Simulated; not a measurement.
# I(V) of Li(110) / 5.25 Å vacuum / Li(110), part 2 of 2

How far does the current of Li(110) / 5.25 Å vacuum / Li(110) stay linear?

unnamed code; plane-wave DFT, PBE, PAW files; density and current solved under bias between two reservoirs (Landauer), atoms on ideal sites.

So far. Step 2 (The bias sweep): The biased cycles converged, and the potential of a lead differs from one period to the next by at most 178 meV, more than the few hundredths of an eV wanted.

### Step 4. The same junction, with changed settings

The run is repeated with changed settings as a check of sensitivity.

This step: plane-wave DFT, PBE, PAW files; density and current solved under bias between two reservoirs (Landauer), atoms on ideal sites; changed: output.current_voltage.kmesh = [7, 7].

input.yaml

```yaml
crystal:
  lattice:
    - [1.755, -2.481944802, 0.0]
    - [1.755, 2.481944802, 0.0]
    - [0.0, 0.0, 63.9250064354]
  atoms:
    - { symbol: Li, position: [0.0, 0.0, 0.1095033132] }
    - { symbol: Li, position: [0.5, 0.5, 0.1483291959] }
    - { symbol: Li, position: [0.0, 0.0, 0.1871550786] }
    - { symbol: Li, position: [0.5, 0.5, 0.2259809613] }
    - { symbol: Li, position: [0.0, 0.0, 0.264806844] }
    - { symbol: Li, position: [0.5, 0.5, 0.3036327267] }
    - { symbol: Li, position: [0.0, 0.0, 0.3424586094] }
    - { symbol: Li, position: [0.5, 0.5, 0.3812844921] }
    - { symbol: Li, position: [0.0, 0.0, 0.4201103748] }
    - { symbol: Li, position: [0.5, 0.5, 0.4589362576] }
    - { symbol: Li, position: [0.5, 0.5, 0.5410637424] }
    - { symbol: Li, position: [0.0, 0.0, 0.5798896252] }
    - { symbol: Li, position: [0.5, 0.5, 0.6187155079] }
    - { symbol: Li, position: [0.0, 0.0, 0.6575413906] }
    - { symbol: Li, position: [0.5, 0.5, 0.6963672733] }
    - { symbol: Li, position: [0.0, 0.0, 0.735193156] }
    - { symbol: Li, position: [0.5, 0.5, 0.7740190387] }
    - { symbol: Li, position: [0.0, 0.0, 0.8128449214] }
    - { symbol: Li, position: [0.5, 0.5, 0.8516708041] }
    - { symbol: Li, position: [0.0, 0.0, 0.8904966868] }
kpoints:
  mp_grid: { grid: [7, 7, 1] }
hamiltonian:
  xc: pbe
scf:
  occupations: { method: fermi_dirac, width: 0.1 }
  max_iter: 80
output:
  current_voltage:
    leads: [[4, 6], [14, 16]]
    bias: [0.3, 0.6, 1.0, 1.5, 2.0, 2.5, 3.0]
    kmesh: [7, 7]
    de: 0.036
    electrode_ends: [9, 10]
  write_potential: true
  write_density: true
  volumetric_format: npy
```

Command:

```
dft run input.yaml --threads 8 --pin off --max-ram 14336MiB --backend cpu --events-out ev --progress --plain --runs-dir out
```

Numbers of over 12 decimals in the logs are rounded to 6 here.

Log:

```text
[...]
Crystal: 20 atoms, lattice volume = 556.891 Å³
Basis set: ecut = 420 eV, 10797 PW (Γ)
Bands: 50, of which v1, the nominal top of the filled ones, is band 30 counted from 1 (29 counted from 0)
Symmetry: 8 space group operations
[...]
k-points: 16 of 49
[...]
SCF iter   1: F=—  HF=-4092.898730 eV  |F-HF|=—  |Δ(HF+E_count)|=         —  Δρ=9.07e-4  dr2=3.41e-1  ethr=1.77e-3  ⟨swp⟩=12.8  Hψ=5216  notcnv=0  defer=15
[...]
SCF iter   7: F=-4092.900116 eV  HF=-4092.900116 eV  |F-HF|=9.05e-11  |Δ(HF+E_count)|=   3.35e-8  Δρ=4.34e-7  dr2=2.64e-9  ethr=1.25e-10  ⟨swp⟩=1.8  Hψ=1991  notcnv=0
SCF 1 converged in 7 iterations: F = -4092.900116 eV  dr2 = 2.64e-9
[...]
bias +0 V, iteration  1: dr2 1.35e-2 eV, mean Fermi level -0.0121 eV
bias +0 V, iteration  2: dr2 4.07e-5 eV, mean Fermi level -0.0098 eV
bias +0 V, iteration  3: dr2 1.80e-6 eV, mean Fermi level -0.0093 eV
bias +0 V, iteration  4: dr2 2.92e-7 eV, mean Fermi level -0.0092 eV
bias +0 V, iteration  5: dr2 9.72e-8 eV, mean Fermi level -0.0090 eV
bias +0.3 V, iteration  1: dr2 3.16e1 eV, mean Fermi level -0.0158 eV
bias +0.3 V, iteration  2: dr2 2.22e-1 eV, mean Fermi level -0.0125 eV
bias +0.3 V, iteration  3: dr2 3.11e-2 eV, mean Fermi level -0.0102 eV
bias +0.3 V, iteration  4: dr2 8.65e-4 eV, mean Fermi level -0.0103 eV
bias +0.3 V, iteration  5: dr2 1.02e-5 eV, mean Fermi level -0.0103 eV
bias +0.3 V, iteration  6: dr2 2.73e-7 eV, mean Fermi level -0.0103 eV
bias +0.3 V, iteration  7: dr2 8.70e-8 eV, mean Fermi level -0.0103 eV
bias +0.6 V, iteration  1: dr2 1.35e-2 eV, mean Fermi level -0.0139 eV
bias +0.6 V, iteration  2: dr2 9.88e-5 eV, mean Fermi level -0.0142 eV
bias +0.6 V, iteration  3: dr2 1.52e-5 eV, mean Fermi level -0.0144 eV
bias +0.6 V, iteration  4: dr2 1.68e-6 eV, mean Fermi level -0.0145 eV
bias +0.6 V, iteration  5: dr2 4.02e-8 eV, mean Fermi level -0.0145 eV
bias +1 V, iteration  1: dr2 5.90e-2 eV, mean Fermi level -0.0209 eV
bias +1 V, iteration  2: dr2 1.40e-3 eV, mean Fermi level -0.0215 eV
bias +1 V, iteration  3: dr2 3.74e-4 eV, mean Fermi level -0.0218 eV
bias +1 V, iteration  4: dr2 1.97e-6 eV, mean Fermi level -0.0219 eV
bias +1 V, iteration  5: dr2 2.65e-7 eV, mean Fermi level -0.0219 eV
bias +1 V, iteration  6: dr2 4.94e-8 eV, mean Fermi level -0.0220 eV
bias +1.5 V, iteration  1: dr2 1.79e-1 eV, mean Fermi level -0.0316 eV
bias +1.5 V, iteration  2: dr2 1.79e-2 eV, mean Fermi level -0.0333 eV
bias +1.5 V, iteration  3: dr2 6.74e-4 eV, mean Fermi level -0.0333 eV
bias +1.5 V, iteration  4: dr2 1.23e-4 eV, mean Fermi level -0.0343 eV
bias +1.5 V, iteration  5: dr2 7.09e-6 eV, mean Fermi level -0.0342 eV
bias +1.5 V, iteration  6: dr2 1.17e-6 eV, mean Fermi level -0.0343 eV
bias +1.5 V, iteration  7: dr2 1.10e-7 eV, mean Fermi level -0.0343 eV
bias +1.5 V, iteration  8: dr2 3.76e-9 eV, mean Fermi level -0.0343 eV
bias +2 V, iteration  1: dr2 1.34e-1 eV, mean Fermi level -0.0482 eV
bias +2 V, iteration  2: dr2 3.94e-2 eV, mean Fermi level -0.0504 eV
bias +2 V, iteration  3: dr2 5.10e-3 eV, mean Fermi level -0.0530 eV
bias +2 V, iteration  4: dr2 3.21e-4 eV, mean Fermi level -0.0541 eV
bias +2 V, iteration  5: dr2 1.33e-5 eV, mean Fermi level -0.0545 eV
bias +2 V, iteration  6: dr2 3.83e-6 eV, mean Fermi level -0.0544 eV
bias +2 V, iteration  7: dr2 7.74e-7 eV, mean Fermi level -0.0544 eV
bias +2 V, iteration  8: dr2 1.03e-7 eV, mean Fermi level -0.0544 eV
bias +2 V, iteration  9: dr2 1.08e-8 eV, mean Fermi level -0.0544 eV
[...]
bias +2.5 V, iteration  8: dr2 4.30e-7 eV, mean Fermi level -0.0697 eV
bias +2.5 V, iteration  9: dr2 4.16e-8 eV, mean Fermi level -0.0697 eV
bias +3 V, iteration  1: dr2 1.64e-1 eV, mean Fermi level -0.0797 eV
bias +3 V, iteration  2: dr2 2.12e-2 eV, mean Fermi level -0.0804 eV
bias +3 V, iteration  3: dr2 5.19e-4 eV, mean Fermi level -0.0790 eV
bias +3 V, iteration  4: dr2 7.26e-4 eV, mean Fermi level -0.0802 eV
bias +3 V, iteration  5: dr2 2.46e-4 eV, mean Fermi level -0.0788 eV
bias +3 V, iteration  6: dr2 4.63e-5 eV, mean Fermi level -0.0792 eV
bias +3 V, iteration  7: dr2 5.03e-6 eV, mean Fermi level -0.0791 eV
bias +3 V, iteration  8: dr2 1.51e-6 eV, mean Fermi level -0.0791 eV
bias +3 V, iteration  9: dr2 3.95e-7 eV, mean Fermi level -0.0791 eV
bias +3 V, iteration 10: dr2 3.79e-8 eV, mean Fermi level -0.0791 eV
transmission: 65 of 560 steps passed
transmission: 119 of 560 steps passed
[...]
transmission: 560 of 560 steps passed
[...]
SCF converged after 7 iterations
Free energy (F): -4092.900116 eV
[...]
Internal energy: -4092.576471 eV  (E = F + TS)
E sigma→0 (E₀):  -4092.738294 eV
Entropy (-TS):   -0.323646 eV (-16.182 meV/atom)
Fermi energy:    -0.008101 eV
[...]
--- Band table (eV; the first three rows and the last of 16) ---
  k-point 0: bands = [... 26 lower, -2.8961, -2.8775, -2.5396, -2.5090, -2.1112, -2.0622, -1.6124, -1.5333, ... 16 higher]
  k-point 1: bands = [... 26 lower, -2.6112, -2.5933, -2.2535, -2.2239, -1.8223, -1.7751, -1.3182, -1.2424, ... 16 higher]
  k-point 2: bands = [... 26 lower, -1.7675, -1.7515, -1.4139, -1.3878, -0.9856, -0.9446, -0.4806, -0.4161, ... 16 higher]
  k-point 15: bands = [... 26 lower, 0.4157, 0.4289, 0.8212, 0.8418, 1.3117, 1.3426, 1.8871, 1.9330, ... 16 higher]
--- Current–voltage curve ---
[...]
electrodes : end at 29.34 and 34.59 Å
  density    : 110 bands, filled at a thermal energy of 1.000e-1 eV; current at 300 K
[...]
+0      0.0000e0                   -             0.0000e0        0.0000e0     +0.000            0.00e0           16.5   5
      +0.3     4.5610e-6                   -            4.5615e-6      5.0146e-12     +0.251           3.96e-3           19.8   7
[...]
+1     1.1090e-5                   -            1.1090e-5       3.7681e-9     +0.874           9.07e-3           44.9   6
[...]
+2     6.9472e-6                   -            6.9488e-6      1.1680e-10     +1.851           1.16e-2          112.1   9
[...]
At 0 V the conductance is 1.5471e-5 S, 1.7759e14 S/m².
```

Elapsed: 7.1 min, on 8 threads of Arm Neoverse N1, shared host; peak memory 3.4 GiB.

Residual by cycle:

cycle, log10 residual and a bar from the least value:
```
        1       -0.5 ##############################
        2       -1.6 ##########################
        3       -2.8 #####################
        4       -3.9 #################
        5       -5.1 #############
        6       -7.1 #####
        7       -8.6
```

The run finished with changed settings (output.current_voltage.kmesh = [7, 7]); it serves as a test.

Side by side:

| quantity | this run | sound run | difference |
| --- | --- | --- | --- |
| conductance at 0 V (S/m²) | 1.776e14 | 1.775e14 | 7.9e10 |
| conductance at 0 V per cell (G₀) | 0.19968 | 0.19959 | 8.9e-5 |
| current at 0.3 V (A) | 4.561e-6 | 4.572e-6 | -1.1e-8 |
| current at 0.6 V (A) | 8.644e-6 | 8.396e-6 | 2.5e-7 |
| current at 1 V (A) | 1.109e-5 | 1.132e-5 | -2.3e-7 |
| current at 1.5 V (A) | 1.070e-5 | 1.071e-5 | -5.8e-9 |
| current at 2 V (A) | 6.947e-6 | 6.921e-6 | 2.6e-8 |
| current at 2.5 V (A) | 4.222e-6 | 4.264e-6 | -4.1e-8 |
| current at 3 V (A) | 3.056e-6 | 2.971e-6 | 8.5e-8 |
| I/V at the lowest positive bias, per cell (G₀) | 0.19622 | 0.19670 | -4.8e-4 |

### Step 5. What came out

```yaml
conductance_at_0_v: 1.8e14 S/m²
current_density_at_0p3_v: 5.25e13 A/m²
current_density_at_0p6_v: 9.64e13 A/m²
current_density_at_1_v: 1.30e14 A/m²
current_density_at_1p5_v: 1.23e14 A/m²
current_density_at_2_v: 7.94e13 A/m²
current_density_at_2p5_v: 4.89e13 A/m²
current_density_at_3_v: 3.41e13 A/m²
voltage_drop_at_3_v: 2.86 V
```

In words: The junction passes 3.4e13 A/m² at 3 V and has a conductance of 1.8e14 S/m² at 0 V. With 0.20 G0 per surface cell the junction lies between tunnelling and contact. 95.4 % of the bias falls between the cuts in the two leads at 3 V, the rest at the reservoirs. I/V changes by a factor of 0.065 from 0.3 to 3 V: the curve is sublinear. It stays within a tenth of its first value up to 0.6 V. The current falls over 4 steps, first between 1 and 1.5 V: negative differential conductance. At such a bias the atoms are still frozen at their places and the functional is that of the ground state; both are approximations. The leads' potential fails to repeat by up to 178 meV, more than the few hundredths of an eV wanted. On every other k-point the current differs by up to 3.0 % (at 0.6 V), a sign, though no proof, that the mesh serves.

[Logs are printed without paths, hosts, clocks, repeated set-up lines and the standing remarks that a program may print on its own settings, such as how far it seeks lower states.]

[Hosts, paths, dates, database ids (printed as entryN), source tags and the programs' standing remarks are cut or masked in the printed files.]
